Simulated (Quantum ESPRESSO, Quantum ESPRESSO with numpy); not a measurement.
# BeCdO2 (invented, CuAu-ordered zincblende type): deformation potentials from strained cells, part 2 of 2

Wanted: volume and shear deformation potentials of BeCdO2 (invented, CuAu-ordered zincblende type), with elastic constants from the same runs. The cell was relaxed beforehand at this level; its volume lies 6.6 % under that of the starting entry.

Quantum ESPRESSO 7.5; DFT PBE, scalar-relativistic, plane waves, GBRV ultrasoft pseudopotentials.

So far. Step 2 (Ground state): At this level the gap is 0.90 eV on the k-mesh of the self-consistent run, which can miss the band edges. Step 3 (Curvature at the band edges): The refined gap is 0.896 eV, within a few meV of the value on the ground-state mesh.

## Step 9: Strained cell: along x, +1 %

Contents of bands.in:

```
 &control
  verbosity = 'high'
    calculation='bands',
    prefix='x',
    outdir='./tmp',
    pseudo_dir='./pseudo',
 /
 &system
  nbnd = 22
    ibrav=0,
    nat=4,
    ntyp=3,
    ecutwfc=45.0,
    ecutrho=270.0,
    occupations='fixed',
 /
 &electrons
  diago_full_acc = .true.
  diago_thr_init = 1.0d-9
    conv_thr=1.0d-10,
    mixing_beta=0.7,
    electron_maxstep=100,
 /
 ATOMIC_SPECIES
 Be      9.0122  Be.upf
 Cd    112.4140  Cd.upf
 O      15.9990  O.upf
CELL_PARAMETERS angstrom
     3.045084319    0.000000000    0.000000000
     0.000000000    3.014934969    0.000000000
     0.000000000    0.000000000    4.869757661
ATOMIC_POSITIONS crystal
 Be     0.000000000   0.000000000   0.000102977
 Cd     0.500000000   0.500000000   0.499092275
 O      0.000000000   0.500000000   0.171802144
 O      0.500000000   0.000000000   0.829002603
K_POINTS crystal
 2
   0.000000000  0.000000000  0.000000000 1
   0.000000000  0.000000000  0.000000000 1
```

Command:

```
> OMP_NUM_THREADS=1 mpirun -n 4 pw.x -nk 4 -in bands.in > bands.out
```

What it wrote:

```text
[banner, memory and clock lines left out]
Program PWSCF v.7.5

     Atomic positions and unit cell read from directory:
     ./tmp/x.save/

     Message from routine setup:
     using ibrav=0 with symmetry is DISCOURAGED, use correct ibrav instead

     Message from routine divide_et_impera:
     suboptimal parallelization: some nodes have no k-points

     G-vector sticks info

     bravais-lattice index     =            0
     lattice parameter (alat)  =       5.7544  a.u.
     unit-cell volume          =     301.7041 (a.u.)^3
     number of atoms/cell      =            4
[...]
ethr =  1.00E-09,  avg # of iterations = 58.0

     End of band structure calculation

          k = 0.0000 0.0000 0.0000 (  1535 PWs)   bands (ev):

   -90.2428 -10.2416  -8.9131  -0.1886   0.2055   0.7201   0.7474   1.0860
     2.9243   4.7027   4.7487   5.9855   7.5416   7.5921   8.4491  13.9133
    18.4215  20.6581  20.8331  20.8528  21.1449  22.8180

          k = 0.0000 0.0000 0.0000 (  1535 PWs)   bands (ev):

   -90.2428 -10.2416  -8.9131  -0.1886   0.2055   0.7201   0.7474   1.0860
     2.9243   4.7027   4.7487   5.9855   7.5416   7.5921   8.4491  13.9133
    18.4215  20.6581  20.8331  20.8528  21.1449  22.8180

     XML data file, pseudopotentials, collected wavefunctions
```

The job ended after 1.4 s (4 MPI ranks of Arm Neoverse V2, shared host; peak memory 0.18 GiB).

From the highest filled level of the list; bands 1 to 14 are filled. Levels at the listed points:

```
k1  k2  k3  band 12 (eV)  band 13 (eV)  band 14 (eV)  band 15 (eV)  band 16 (eV)  band 17 (eV)
 0   0   0        -1.607       -0.0505             0         0.857         6.321         10.83
 0   0   0        -1.607       -0.0505             0         0.857         6.321         10.83
```

## Step 10: Ground state of the strained cell: along x, -1 %

The same strain reversed: the difference of the two runs gives the linear term.

The cell differs from the one that the last finished run ended in (a 3.045 → 2.985 Å).

Contents of relax.in:

```
 &control
    calculation='relax',
    prefix='x',
    outdir='./tmp',
    pseudo_dir='./pseudo',
    tprnfor=.true.,
    tstress=.true.,
    forc_conv_thr=1.5d-04,
    etot_conv_thr=1.0d-06,
    nstep=40,
 /
 &system
    ibrav=0,
    nat=4,
    ntyp=3,
    ecutwfc=45.0,
    ecutrho=270.0,
    occupations='fixed',
    nbnd=16,
 /
 &electrons
    conv_thr=1.0d-10,
    mixing_beta=0.7,
    electron_maxstep=100,
 /
 &ions
 /
ATOMIC_SPECIES
 Be      9.0122  Be.upf
 Cd    112.4140  Cd.upf
 O      15.9990  O.upf
CELL_PARAMETERS angstrom
     2.984785619    0.000000000    0.000000000
     0.000000000    3.014934969    0.000000000
     0.000000000    0.000000000    4.869757661
ATOMIC_POSITIONS crystal
 Be     0.000000000   0.000000000   0.000000000
 Cd     0.500000000   0.500000000   0.500000000
 O      0.000000000   0.500000000   0.171344357
 O      0.500000000   0.000000000   0.828655643
K_POINTS automatic
 6 6 4 0 0 0
```

Command:

```
> OMP_NUM_THREADS=1 mpirun -n 4 pw.x -nk 4 -in relax.in > relax.out
```

What it wrote:

```text
[banner, memory and clock lines left out]
Program PWSCF v.7.5

     Message from routine setup:
     using ibrav=0 with symmetry is DISCOURAGED, use correct ibrav instead

     G-vector sticks info

     bravais-lattice index     =            0
     lattice parameter (alat)  =       5.6404  a.u.
     unit-cell volume          =     295.7298 (a.u.)^3
     number of atoms/cell      =            4
     number of atomic types    =            3
     number of electrons       =        28.00
[...]
bfgs converged in   4 scf cycles and   3 bfgs steps
     (criteria: energy <  1.0E-06 Ry, force <  1.5E-04 Ry/Bohr)

     End of BFGS Geometry Optimization

     Final energy             =    -207.7616841625 Ry

     File ./tmp/x.bfgs deleted, as requested
Begin final coordinates

ATOMIC_POSITIONS (crystal)
[...]
O                0.0000000000        0.5000000000        0.1708787977
O                0.5000000000        0.0000000000        0.8282354363
End final coordinates

     XML data file, charge density, pseudopotentials, collected wavefunctions
[key lines of the parts left out:]
!    total energy              =    -207.76168416 Ry
convergence has been achieved in   5 iterations
```

The job ended after 15 s (4 MPI ranks; peak memory 0.18 GiB).

No atom moved by 0.005 Å in the relaxation.

## Step 11: Strained cell: along x, -1 %

Edit bands.in of step 9 so:

```diff
@@ -28,3 +28,3 @@
 CELL_PARAMETERS angstrom
-     3.045084319    0.000000000    0.000000000
+     2.984785619    0.000000000    0.000000000
      0.000000000    3.014934969    0.000000000
@@ -32,6 +32,6 @@
 ATOMIC_POSITIONS crystal
- Be     0.000000000   0.000000000   0.000102977
- Cd     0.500000000   0.500000000   0.499092275
- O      0.000000000   0.500000000   0.171802144
- O      0.500000000   0.000000000   0.829002603
+ Be     0.000000000   0.000000000  -0.000032010
+ Cd     0.500000000   0.500000000   0.500917776
+ O      0.000000000   0.500000000   0.170878798
+ O      0.500000000   0.000000000   0.828235436
 K_POINTS crystal
```

Command:

```
> OMP_NUM_THREADS=1 mpirun -n 4 pw.x -nk 4 -in bands.in > bands.out
```

What it wrote:

```text
[banner, memory and clock lines left out]
Program PWSCF v.7.5

     Atomic positions and unit cell read from directory:
     ./tmp/x.save/

     Message from routine setup:
     using ibrav=0 with symmetry is DISCOURAGED, use correct ibrav instead

     Message from routine divide_et_impera:
     suboptimal parallelization: some nodes have no k-points

     G-vector sticks info

     bravais-lattice index     =            0
     lattice parameter (alat)  =       5.6404  a.u.
     unit-cell volume          =     295.7298 (a.u.)^3
     number of atoms/cell      =            4
[...]
ethr =  1.00E-09,  avg # of iterations = 56.0

     End of band structure calculation

          k = 0.0000 0.0000 0.0000 (  1503 PWs)   bands (ev):

   -89.8562 -10.0844  -8.7159  -0.0206   0.3797   0.9520   0.9816   1.3355
     3.0721   4.9420   4.9953   6.2085   7.8221   7.8740   8.7541  14.2691
    18.8794  21.0814  21.2762  21.2892  21.5896  23.3546

          k = 0.0000 0.0000 0.0000 (  1503 PWs)   bands (ev):

   -89.8562 -10.0844  -8.7159  -0.0206   0.3797   0.9520   0.9816   1.3355
     3.0721   4.9420   4.9953   6.2085   7.8221   7.8740   8.7541  14.2691
    18.8794  21.0814  21.2762  21.2892  21.5896  23.3546

     XML data file, pseudopotentials, collected wavefunctions
```

The job ended after 1.4 s (4 MPI ranks; peak memory 0.18 GiB).

From the highest filled level of the list; bands 1 to 14 are filled. Levels at the listed points:

```
k1  k2  k3  band 12 (eV)  band 13 (eV)  band 14 (eV)  band 15 (eV)  band 16 (eV)  band 17 (eV)
 0   0   0        -1.665       -0.0519             0          0.88         6.395         11.01
 0   0   0        -1.665       -0.0519             0          0.88         6.395         11.01
```

## Step 12: Ground state of the strained cell: along z, +1 %

A stretch along z gives the potentials and stresses for that axis.

The cell differs from the one that the last finished run ended in (a 2.985 → 3.015 Å, c 4.870 → 4.918 Å).

Edit relax.in of step 10 so:

```diff
@@ -32,5 +32,5 @@
 CELL_PARAMETERS angstrom
-     2.984785619    0.000000000    0.000000000
+     3.014934969    0.000000000    0.000000000
      0.000000000    3.014934969    0.000000000
-     0.000000000    0.000000000    4.869757661
+     0.000000000    0.000000000    4.918455238
 ATOMIC_POSITIONS crystal
```

Command:

```
> OMP_NUM_THREADS=1 mpirun -n 4 pw.x -nk 4 -in relax.in > relax.out
```

What it wrote:

```text
[banner, memory and clock lines left out]
Program PWSCF v.7.5

     Message from routine setup:
     using ibrav=0 with symmetry is DISCOURAGED, use correct ibrav instead

     G-vector sticks info

     bravais-lattice index     =            0
     lattice parameter (alat)  =       5.6974  a.u.
     unit-cell volume          =     301.7041 (a.u.)^3
     number of atoms/cell      =            4
     number of atomic types    =            3
     number of electrons       =        28.00
[...]
bfgs converged in   4 scf cycles and   3 bfgs steps
     (criteria: energy <  1.0E-06 Ry, force <  1.5E-04 Ry/Bohr)

     End of BFGS Geometry Optimization

     Final energy             =    -207.7618227086 Ry

     File ./tmp/x.bfgs deleted, as requested
Begin final coordinates

ATOMIC_POSITIONS (crystal)
[...]
O                0.0000000000        0.5000000000        0.1721031677
O                0.5000000000        0.0000000000        0.8278968323
End final coordinates

     XML data file, charge density, pseudopotentials, collected wavefunctions
[key lines of the parts left out:]
!    total energy              =    -207.76182271 Ry
convergence has been achieved in   7 iterations
```

The job ended after 12 s (4 MPI ranks; peak memory 0.18 GiB).

## Step 13: Strained cell: along z, +1 %

Edit bands.in of step 11 so:

```diff
@@ -28,10 +28,10 @@
 CELL_PARAMETERS angstrom
-     2.984785619    0.000000000    0.000000000
+     3.014934969    0.000000000    0.000000000
      0.000000000    3.014934969    0.000000000
-     0.000000000    0.000000000    4.869757661
+     0.000000000    0.000000000    4.918455238
 ATOMIC_POSITIONS crystal
- Be     0.000000000   0.000000000  -0.000032010
- Cd     0.500000000   0.500000000   0.500917776
- O      0.000000000   0.500000000   0.170878798
- O      0.500000000   0.000000000   0.828235436
+ Be     0.000000000   0.000000000   0.000000000
+ Cd     0.500000000   0.500000000   0.500000000
+ O      0.000000000   0.500000000   0.172103168
+ O      0.500000000   0.000000000   0.827896832
 K_POINTS crystal
```

Command:

```
> OMP_NUM_THREADS=1 mpirun -n 4 pw.x -nk 4 -in bands.in > bands.out
```

What it wrote:

```text
[banner, memory and clock lines left out]
Program PWSCF v.7.5

     Atomic positions and unit cell read from directory:
     ./tmp/x.save/

     Message from routine setup:
     using ibrav=0 with symmetry is DISCOURAGED, use correct ibrav instead

     Message from routine divide_et_impera:
     suboptimal parallelization: some nodes have no k-points

     G-vector sticks info

     bravais-lattice index     =            0
     lattice parameter (alat)  =       5.6974  a.u.
     unit-cell volume          =     301.7041 (a.u.)^3
     number of atoms/cell      =            4
[...]
ethr =  1.00E-09,  avg # of iterations = 34.0

     End of band structure calculation

          k = 0.0000 0.0000 0.0000 (  1515 PWs)   bands (ev):

   -90.2130 -10.2316  -8.9273  -0.2560   0.1549   0.7168   0.7168   1.0553
     2.8390   4.7941   4.7941   5.9772   7.5682   7.5682   8.4317  13.9206
    18.3612  20.6639  20.8981  21.0218  21.0218  22.9404

          k = 0.0000 0.0000 0.0000 (  1515 PWs)   bands (ev):

   -90.2130 -10.2316  -8.9273  -0.2560   0.1549   0.7168   0.7168   1.0553
     2.8390   4.7941   4.7941   5.9772   7.5682   7.5682   8.4317  13.9206
    18.3612  20.6639  20.8981  21.0218  21.0218  22.9404

     XML data file, pseudopotentials, collected wavefunctions
```

The job ended after 1.4 s (4 MPI ranks; peak memory 0.18 GiB).

From the highest filled level of the list; bands 1 to 14 are filled. Levels at the listed points:

```
k1  k2  k3  band 12 (eV)  band 13 (eV)  band 14 (eV)  band 15 (eV)  band 16 (eV)  band 17 (eV)
 0   0   0        -1.591             0             0        0.8635         6.352         10.79
 0   0   0        -1.591             0             0        0.8635         6.352         10.79
```

## Step 14: Ground state of the strained cell: along z, -1 %

The same strain reversed: the difference of the two runs gives the linear term.

The cell differs from the one that the last finished run ended in (c 4.918 → 4.821 Å).

Edit relax.in of step 12 so:

```diff
@@ -34,3 +34,3 @@
      0.000000000    3.014934969    0.000000000
-     0.000000000    0.000000000    4.918455238
+     0.000000000    0.000000000    4.821060084
 ATOMIC_POSITIONS crystal
```

Command:

```
> OMP_NUM_THREADS=1 mpirun -n 4 pw.x -nk 4 -in relax.in > relax.out
```

What it wrote:

```text
[banner, memory and clock lines left out]
Program PWSCF v.7.5

     Message from routine setup:
     using ibrav=0 with symmetry is DISCOURAGED, use correct ibrav instead

     G-vector sticks info

     bravais-lattice index     =            0
     lattice parameter (alat)  =       5.6974  a.u.
     unit-cell volume          =     295.7298 (a.u.)^3
     number of atoms/cell      =            4
     number of atomic types    =            3
     number of electrons       =        28.00
[...]
bfgs converged in   4 scf cycles and   3 bfgs steps
     (criteria: energy <  1.0E-06 Ry, force <  1.5E-04 Ry/Bohr)

     End of BFGS Geometry Optimization

     Final energy             =    -207.7617118196 Ry

     File ./tmp/x.bfgs deleted, as requested
Begin final coordinates

ATOMIC_POSITIONS (crystal)
[...]
O                0.0000000000        0.5000000000        0.1705639449
O                0.5000000000        0.0000000000        0.8294360551
End final coordinates

     XML data file, charge density, pseudopotentials, collected wavefunctions
[key lines of the parts left out:]
!    total energy              =    -207.76171182 Ry
convergence has been achieved in   7 iterations
```

The job ended after 11 s (4 MPI ranks; peak memory 0.18 GiB; 43 s of CPU time).

## Step 15: Strained cell: along z, -1 %

Edit bands.in of step 13 so:

```diff
@@ -30,3 +30,3 @@
      0.000000000    3.014934969    0.000000000
-     0.000000000    0.000000000    4.918455238
+     0.000000000    0.000000000    4.821060084
 ATOMIC_POSITIONS crystal
@@ -34,4 +34,4 @@
  Cd     0.500000000   0.500000000   0.500000000
- O      0.000000000   0.500000000   0.172103168
- O      0.500000000   0.000000000   0.827896832
+ O      0.000000000   0.500000000   0.170563945
+ O      0.500000000   0.000000000   0.829436055
 K_POINTS crystal
```

Command:

```
> OMP_NUM_THREADS=1 mpirun -n 4 pw.x -nk 4 -in bands.in > bands.out
```

What it wrote:

```text
[banner, memory and clock lines left out]
Program PWSCF v.7.5

     Atomic positions and unit cell read from directory:
     ./tmp/x.save/

     Message from routine setup:
     using ibrav=0 with symmetry is DISCOURAGED, use correct ibrav instead

     Message from routine divide_et_impera:
     suboptimal parallelization: some nodes have no k-points

     G-vector sticks info

     bravais-lattice index     =            0
     lattice parameter (alat)  =       5.6974  a.u.
     unit-cell volume          =     295.7298 (a.u.)^3
     number of atoms/cell      =            4
[...]
ethr =  1.00E-09,  avg # of iterations = 38.0

     End of band structure calculation

          k = 0.0000 0.0000 0.0000 (  1507 PWs)   bands (ev):

   -89.8864 -10.0936  -8.7009   0.0514   0.4294   0.9831   0.9831   1.3657
     3.1603   4.8984   4.8984   6.2152   7.8468   7.8468   8.7709  14.2669
    18.9380  21.1149  21.1688  21.4157  21.4157  23.3631

          k = 0.0000 0.0000 0.0000 (  1507 PWs)   bands (ev):

   -89.8864 -10.0936  -8.7009   0.0514   0.4294   0.9831   0.9831   1.3657
     3.1603   4.8984   4.8984   6.2152   7.8468   7.8468   8.7709  14.2669
    18.9380  21.1149  21.1688  21.4157  21.4157  23.3631

     XML data file, pseudopotentials, collected wavefunctions
```

Run time: 1.4 s. Hardware: 4 MPI ranks; peak memory 0.18 GiB.

From the highest filled level of the list; bands 1 to 14 are filled. Levels at the listed points:

```
k1  k2  k3  band 12 (eV)  band 13 (eV)  band 14 (eV)  band 15 (eV)  band 16 (eV)  band 17 (eV)
 0   0   0        -1.632             0             0        0.9241          6.42         11.09
 0   0   0        -1.632             0             0        0.9241          6.42         11.09
```

## Step 16: Deformation potentials

Levels of different cells share no zero. Differences between bands need none; single edges are taken against the potential at the nuclei and a deep semicore band.

This step: DFT PBE, scalar-relativistic, plane waves, GBRV ultrasoft pseudopotentials (Quantum ESPRESSO with numpy post-processing).

This step gave:

| Property | Result |
| --- | --- |
| modulus for uniform scaling (Voigt) | 141.1 GPa |
| conduction volume potential | 2.517 eV, from the deepest semicore band |
| valence volume potential | 4.317 eV, from the deepest semicore band |
| longitudinal constants | 224, 224, 246.3 GPa, along x, y and z of the run's Cartesian frame, ions relaxed |
| effective acoustic potentials | 2.92, 4.48 eV, electrons and holes, as the scattering model takes them: the volume part, with a shear part where a uniaxial potential or b and d were obtained; below cubic symmetry the r.m.s. over the strain directions that were run, each counted once |
| bulk modulus | 136 GPa |
| volume deformation potential of the gap | -1.8 eV, dE_gap/dlnV |
| pressure coefficient of the gap | 10.7 meV/GPa |

Central differences at +-0.01; hydro per unit volume strain; mean over a degenerate set; potential at the nuclei: smooth potential under a Gaussian of 0.2 Å, mean over atoms; neither reference gives absolute potentials. Deformation, by row:

```
strain        band  point  kx (Å⁻¹)  ky (Å⁻¹)  kz (Å⁻¹)  dE/d(strain), from the electrostatic potential at the nuclei (eV)  the same from the deepest semicore band (eV)  lowest branch less the mean (eV)  highest branch less the mean (eV)
 hydro  conduction      Γ         0         0         0                                                             -1.344                                         2.517                                 -                                  -
 hydro     valence      Γ         0         0         0                                                              0.456                                         4.317                                 0                                  0
    xx  conduction      Γ         0         0         0                                                             -0.873                                         4.085                                 -                                  -
    xx     valence      Γ         0         0         0                                                              0.313                                         5.271                            -2.562                              2.562
    zz  conduction      Γ         0         0         0                                                             -2.291                                        -0.628                                 -                                  -
    zz     valence      Γ         0         0         0                                                               0.74                                         2.403                                 0                                  0
```

One per cent more volume, by uniform scaling, moves the gap of 0.90 eV by -18 meV.

## Step 17: Results

| Item | Value |
| --- | --- |
| modulus for uniform scaling (Voigt) | 141.1 GPa |
| conduction volume potential | 2.517 eV, from the deepest semicore band |
| valence volume potential | 4.317 eV, from the deepest semicore band |
| longitudinal constants | 224, 224, 246.3 GPa, along x, y and z of the run's Cartesian frame, ions relaxed |
| effective acoustic potentials | 2.92, 4.48 eV, electrons and holes, as the scattering model takes them: the volume part, with a shear part where a uniaxial potential or b and d were obtained; below cubic symmetry the r.m.s. over the strain directions that were run, each counted once |
| bulk modulus | 136 GPa |
| volume deformation potential of the gap | -1.8 eV, dE_gap/dlnV |
| pressure coefficient of the gap | 10.7 meV/GPa |

**Reading.** The gap changes by -1.80 eV per unit of uniform volume strain, and by 11 meV per GPa of hydrostatic pressure. Uniform shrinking of the cell opens the gap. Pressure strains the axes unevenly, so the pressure coefficient follows from the strain along each axis and is not the volume potential over the bulk modulus. Differences between bands need no reference. Shifts of a single edge depend on the reference, and neither one used here is absolute. Spin–orbit coupling is left out, which can shift and split bands of the heavier elements. The structure was built on a prototype and is not known to exist; its stability against other structures was not tested. Below cubic symmetry pressure strains the axes unequally, so the pressure coefficient is built from the potentials along the axes and differs from −a/B.

[Launcher and loader lines and one remark on files are left out of these logs.]

[Logs are printed without paths, hosts, clocks, repeated set-up lines and the standing remarks that a program may print on its own settings, such as how far it seeks lower states.]

[Hosts, paths, dates, database ids (printed as entryN), source tags and the programs' standing remarks are cut or masked in the printed files.]
